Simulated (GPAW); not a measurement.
Planning a run of GPAW 26.7.0 on MoS2 (2H monolayer). The input:

```python
import json
import numpy as np
from gpaw.mpi import world
from gpaw.response.g0w0 import G0W0

gw = G0W0('full.gpw',
    filename='gw',
    kpts=[0, 12],
    bands=(11, 15),
    ecut=30,
    nbands=47,
    truncation='2D',
    integrate_gamma='sphere',
    q0_correction=True,
    frequencies={'type': 'nonlinear', 'domega0': 0.15, 'omega2': 15.0},
    eta=0.1,
    nblocksmax=True)
gw.calculate()
res = {mode: {k: v for k, v in r.items() if k != 'sigma_eskwn'}
       for mode, r in gw.all_results.items()}

if world.rank == 0:
    with open('result.json', 'w') as f:
        json.dump(res, f, default=lambda x: x.tolist())
```

```sh
mpirun -n 16 gpaw python run.py
```

The stored states that it reads are on a 15×15×1 mesh. The cell holds 3 atoms: 1 Mo and 2 S. Its edges and angles: a = 3.183 Å, b = 3.183 Å, c = 14.400 Å, α = 90.0°, β = 90.0°, γ = 120.0°. Vacuum lies along c.

Estimate wall time and host memory on 16 MPI ranks of Arm Neoverse V2, shared host.

It took 73 s; on shared hardware allow 36 s to 2.4 min. Peak host memory was 6.2 GiB.

The screening grows as filled bands × empty bands × pairs of k points, times the square of the screening basis for the matrix.

[Paths, hosts, dates, memory and timing lines, banners, echoed tables and standing remarks are left out of the program output.]

[Logs are printed without paths, hosts, clocks, repeated set-up lines and the standing remarks that a program may print on its own settings, such as how far it seeks lower states.]

[Runs of the session that timed out or met a known fault of the program may be left out.]

[Hosts, paths, dates, database ids (printed as entryN), source tags and the programs' standing remarks are cut or masked in the printed files.]
